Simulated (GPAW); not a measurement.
# 1T-MnBr2 monolayer: work function by functional and basis, part 2 of 2

How far do functional and basis move the work function of 1T-MnBr2 monolayer? Where a layer proves gapped, the work function hangs on where the smearing puts the Fermi level, and the band edges take its place.

GPAW 26.7.0; GPAW, PAW setups; layer in a repeated cell with vacuum, relaxation of atoms and in-plane cell (the session's first sound run).

So far, upper work function (eV): step 3 (plane waves, PBE) 5.19; step 4 (OptPBE vdW: xc = "optPBE-vdW", GPAW, PAW setups, GPAW) 5.47; step 5 (self-consistent run: xc = "LDA") 5.53; step 6 (self-consistent run: xc = "vdW-DF2", GPAW, PAW setups, GPAW) 5.66; step 7 (self-consistent run: xc = "RPBE") 5.07.

## 8. Self-consistent run: xc = "revPBE"

Level of this step: GPAW, PAW setups; slab in vacuum (GPAW).

The same geometry under revPBE, to see how far the functional moves the levels against the vacuum.

Contents of run.py:

```python
import json
import numpy as np
from ase import Atoms
from gpaw import GPAW, PW

slab = Atoms(
    ['Br', 'Mn', 'Br'],
    positions=[
        [1.94731, 1.12428, 8.00000],
        [0.00000, 0.00000, 9.50815],
        [0.00000, 2.24856, 11.01630]],
    cell=[[3.89462, 0.0, 0.0], [-1.94731, 3.37284, 0.0], [0.0, 0.0, 19.0163]],
    pbc=[True, True, False],
    magmoms=[0.0, 4.0, 0.0])

slab.calc = GPAW(mode=PW(400), xc='revPBE', kpts={'size': (9, 9, 1), 'gamma': True},
                 occupations={'name': 'fermi-dirac', 'width': 0.05}, nbands='160%',
                 convergence={'density': 1e-05}, maxiter=200,
                 poissonsolver={'dipolelayer': 'xy'},
                 symmetry={'tolerance': 1e-3}, txt='slab.txt')
result = {}
energy = slab.get_potential_energy()
fermi = slab.calc.get_fermi_level()
v = slab.calc.get_electrostatic_potential().mean((0, 1)) - fermi
n = slab.calc.get_pseudo_density().mean((0, 1))
L = slab.cell[2, 2]
z = np.arange(len(v)) * L / len(v)
low, high = slab.positions[:, 2].min(), slab.positions[:, 2].max()
below, above = np.interp([low - 5.8, high + 5.8], z, v)
slopes = [np.interp(x, z, np.gradient(v, z)) for x in (low - 5.8, high + 5.8)]
eps = np.array([[slab.calc.get_eigenvalues(k, s) for k in range(len(slab.calc.get_ibz_k_points()))]
                for s in range(slab.calc.get_number_of_spins())]) - fermi
top, bottom = eps[eps < 0].max(), eps[eps > 0].min()
dipole = slab.get_dipole_moment()[2]
print(f'energy {energy:.4f} eV, Fermi level {fermi:.4f} eV, dipole {dipole:.5f} e A')
print(f'potential 5.8 A off the faces, from the Fermi level: lower {below:.4f} eV, upper {above:.4f} eV')
print(f'slope of the potential there: lower {slopes[0]:.5f}, upper {slopes[1]:.5f} eV/A')
print(f'nearest levels on the mesh: {top:.4f} and {bottom:.4f} eV')
print('magnetic moment', round(slab.get_magnetic_moment(), 3))
result.update(energy=energy, fermi=fermi, dipole=dipole, below=below, above=above, slopes=slopes, edges=[top, bottom],
              z=z.tolist(), v=v.tolist(), n=n.tolist(), positions=slab.positions.tolist(),
              forces=slab.get_forces(apply_constraint=False).tolist(), moments=slab.get_magnetic_moments().tolist())
json.dump(result, open('result.json', 'w'))
```

Started as:

```console
OMP_NUM_THREADS=1 OPENBLAS_NUM_THREADS=1 python run.py
```

The log of the run:

```text
energy -14.6205 eV, Fermi level -2.2671 eV, dipole -0.00003 e A
potential 5.8 A off the faces, from the Fermi level: lower 5.0706 eV, upper 5.0706 eV
slope of the potential there: lower 0.00001, upper -0.00001 eV/A
nearest levels on the mesh: -0.8563 and 0.8737 eV
magnetic moment 5.0
```

Wall time 72 s (1 thread of Arm Neoverse V1, shared host); peak memory 0.25 GiB.

Numbers from this step:

* dipole along the normal: -2.90e-5 e·Å
* levels nearest the Fermi level on the mesh: -0.8563, 0.8737 eV from the Fermi level
* upper work function: 5.071 eV
* lower work function: 5.071 eV
* site moments: 0.08763, 4.349, 0.08763 μB
* upper ionisation energy: 5.927 eV
* sum of the site moments: 4.525 μB

The electrostatic potential energy of an electron (without an applied field's), less the Fermi level, planar mean by z:

z (Å), electrostatic potential energy of an electron (without an applied field's), less the Fermi level, planar mean (eV) and a bar from the least value:
```
      0.0        5.1 ##############################
      0.5        5.1 ##############################
      1.0        5.1 ##############################
      1.5        5.1 ##############################
      2.0        5.1 ##############################
      2.5        5.1 ##############################
      3.0        5.1 ##############################
      3.5        5.1 ##############################
      4.0        5.1 ##############################
      4.5        5.1 ##############################
      5.0        5.1 ##############################
      5.5        5.1 ##############################
      6.0        5.0 ##############################
      6.5        4.7 #############################
      7.0        3.3 ###########################
      7.5       -2.9 ################
      8.0      -11.7 
      8.5       -5.3 ############
      9.0       -4.1 ##############
      9.5       -8.2 ######
     10.0       -4.2 #############
     10.5       -5.1 ############
     11.0      -11.7 
     11.5       -3.3 ###############
     12.0        3.2 ###########################
     12.5        4.7 #############################
     13.0        5.0 ##############################
     13.5        5.1 ##############################
     14.0        5.1 ##############################
     14.5        5.1 ##############################
     15.0        5.1 ##############################
     15.5        5.1 ##############################
     16.0        5.1 ##############################
     16.5        5.1 ##############################
     17.0        5.1 ##############################
     17.5        5.1 ##############################
     18.0        5.1 ##############################
     18.5        5.1 ##############################
```

The highest filled level lies 0.856 eV under the Fermi level, so the ionisation energy from the upper face is 5.071 + 0.856 = 5.927 eV, against 5.984 eV in the base run.

## 9. Real-space grid: mode = "fd"

A real-space grid is a second complete basis, so it checks the plane-wave result.

Changes to run.py since step 8:

```diff
@@ -3,3 +3,3 @@
 from ase import Atoms
-from gpaw import GPAW, PW
+from gpaw import GPAW
 
@@ -15,3 +15,3 @@
 
-slab.calc = GPAW(mode=PW(400), xc='revPBE', kpts={'size': (9, 9, 1), 'gamma': True},
+slab.calc = GPAW(mode='fd', h=0.18, xc='PBE', kpts={'size': (9, 9, 1), 'gamma': True},
                  occupations={'name': 'fermi-dirac', 'width': 0.05}, nbands='160%',
```

The log of the run:

```text
energy -15.2629 eV, Fermi level -5.1916 eV, dipole -0.00000 e A
potential 5.8 A off the faces, from the Fermi level: lower 5.1916 eV, upper 5.1916 eV
slope of the potential there: lower -0.00000, upper 0.00000 eV/A
nearest levels on the mesh: -0.7939 and 0.8127 eV
magnetic moment 5.0
```

It took 3.1 min on 1 thread; peak memory 0.77 GiB.

Numbers from this step:

```
dipole along the normal                    : -5.21e-7 e·Å
levels nearest the Fermi level on the mesh : -0.7939, 0.8127 eV from the Fermi level
upper work function                        : 5.192 eV
lower work function                        : 5.192 eV
site moments                               : 0.09264, 4.334, 0.09264 μB
upper ionisation energy                    : 5.985 eV
sum of the site moments                    : 4.519 μB
```

The electrostatic potential energy of an electron (without an applied field's), less the Fermi level, planar mean by z:

```csv
z (Å),"electrostatic potential energy of an electron (without an applied field's), less the Fermi level, planar mean (eV)"
0.0,5.19
0.5,5.19
1.0,5.19
1.5,5.19
2.0,5.19
2.5,5.19
3.0,5.19
3.5,5.19
4.0,5.19
4.5,5.19
5.0,5.19
5.5,5.18
6.0,5.12
6.5,4.82
7.0,3.37
7.5,-2.81
8.0,-11.6
8.5,-5.12
9.0,-3.95
9.5,-8.02
10.0,-4.09
10.5,-4.91
11.0,-11.6
11.5,-3.16
12.0,3.28
12.5,4.80
13.0,5.11
13.5,5.17
14.0,5.19
14.5,5.19
15.0,5.19
15.5,5.19
16.0,5.19
16.5,5.19
17.0,5.19
17.5,5.19
18.0,5.19
18.5,5.19
```

The highest filled level lies 0.794 eV under the Fermi level, so the ionisation energy from the upper face is 5.192 + 0.794 = 5.985 eV, against 5.984 eV in the base run.

## 10. Atomic orbitals: mode = "lcao"

Atom-centred orbitals end a few angstrom from the surface, which tests how much the density's tail matters.

Changes to run.py since step 9:

```diff
@@ -15,4 +15,4 @@
 
-slab.calc = GPAW(mode='fd', h=0.18, xc='PBE', kpts={'size': (9, 9, 1), 'gamma': True},
-                 occupations={'name': 'fermi-dirac', 'width': 0.05}, nbands='160%',
+slab.calc = GPAW(mode='lcao', basis='dzp', h=0.18, xc='PBE', kpts={'size': (9, 9, 1), 'gamma': True},
+                 occupations={'name': 'fermi-dirac', 'width': 0.05}, nbands='120%',
                  convergence={'density': 1e-05}, maxiter=200,
```

The log of the run:

```text
energy -14.3802 eV, Fermi level -4.9801 eV, dipole -0.00000 e A
potential 5.8 A off the faces, from the Fermi level: lower 4.9801 eV, upper 4.9801 eV
slope of the potential there: lower -0.00000, upper 0.00000 eV/A
nearest levels on the mesh: -0.9481 and 1.0283 eV
magnetic moment 5.0
```

It took 63 s on 1 thread; peak memory 0.32 GiB.

This step gave:

```
levels nearest the Fermi level on the mesh : -0.9481, 1.028 eV from the Fermi level
upper work function                        : 4.980 eV
lower work function                        : 4.980 eV
site moments                               : 0.08631, 4.379, 0.08631 μB
upper ionisation energy                    : 5.928 eV
sum of the site moments                    : 4.552 μB
```

The highest filled level lies 0.948 eV under the Fermi level, so the ionisation energy from the upper face is 4.980 + 0.948 = 5.928 eV, against 5.984 eV in the base run.

## 11. Cost and result by level

Times are for 1 thread of Arm Neoverse V1, shared host. The runs compared:

```csv
no.,run,upper ionisation energy (eV),time,memory (GiB)
1,pw,5.984,71 s,0.25
2,optPBE vdW,6.224,83 s,0.41
3,LDA,6.150,64 s,0.24
4,vdW DF2,6.304,77 s,0.41
5,RPBE,5.939,72 s,0.25
6,revPBE,5.927,72 s,0.25
7,fd,5.985,3.1 min,0.77
8,lcao,5.928,63 s,0.32
```

## 12. Side by side

Results and costs are gathered.

This step: comparison of work functions, dipole and cost (GPAW 26.7.0).

Ladder, by row:

```csv
step,code,"work function, upper (eV)","work function, lower (eV)",dipole (e Å),wall time (s),peak memory (GiB),threads
pw,GPAW,5.19,5.19,-2.90e-5,70.88,0.25,1
optPBE-vdW,GPAW,5.467,5.467,-2.90e-5,82.85,0.41,1
LDA,GPAW,5.534,5.534,-2.94e-5,64.41,0.24,1
vdW-DF2,GPAW,5.658,5.658,-2.90e-5,77.18,0.41,1
RPBE,GPAW,5.068,5.068,-2.89e-5,72.01,0.25,1
revPBE,GPAW,5.071,5.071,-2.90e-5,71.55,0.25,1
fd,GPAW,5.192,5.192,-5.21e-7,187.7,0.77,1
lcao,GPAW,4.98,4.98,-5.21e-7,63.43,0.32,1
```

## 13. Results

```
work function, both faces (Fermi level placed in the gap by the smearing)        : 5.19 eV
ionisation energy from the upper face (highest filled level on the mesh)         : 5.98 eV
electron affinity from the upper face (lowest empty Kohn-Sham level on the mesh) : 4.38 eV
dipole along the normal                                                          : -2.9e-5 e Å, near the numerical noise
```

With plane waves and PBE the ionisation energy from the upper face is 5.98 eV and the Kohn-Sham electron affinity 4.38 eV. The levels nearest the Fermi level on the mesh lie 1.61 eV apart, so the slab is gapped there: the smearing puts the Fermi level inside the gap, and from either face the ionisation energy is the work function plus 0.79 eV. Both are Kohn-Sham levels on the mesh, and semilocal gaps are too small, so the affinity tends to come out too large and the ionisation energy too small. Work functions of a gapped slab move with the place of the Fermi level in the gap; over the runs without a planted fault the highest filled level on the mesh lies 5.93 (revPBE) to 6.30 eV (vdW-DF2) under the upper vacuum level. The starting lattice was a guess from atomic radii; the relaxation moved it by 10 %. One magnetic start was tried; another order may lie lower. The layer's cell and atoms come from the relaxation; spin-orbit coupling and temperature are left out.

[Logs are printed without paths, hosts, clocks, repeated set-up lines and the standing remarks that a program may print on its own settings, such as how far it seeks lower states.]

[Hosts, paths, dates, database ids (printed as entryN), source tags and the programs' standing remarks are cut or masked in the printed files.]
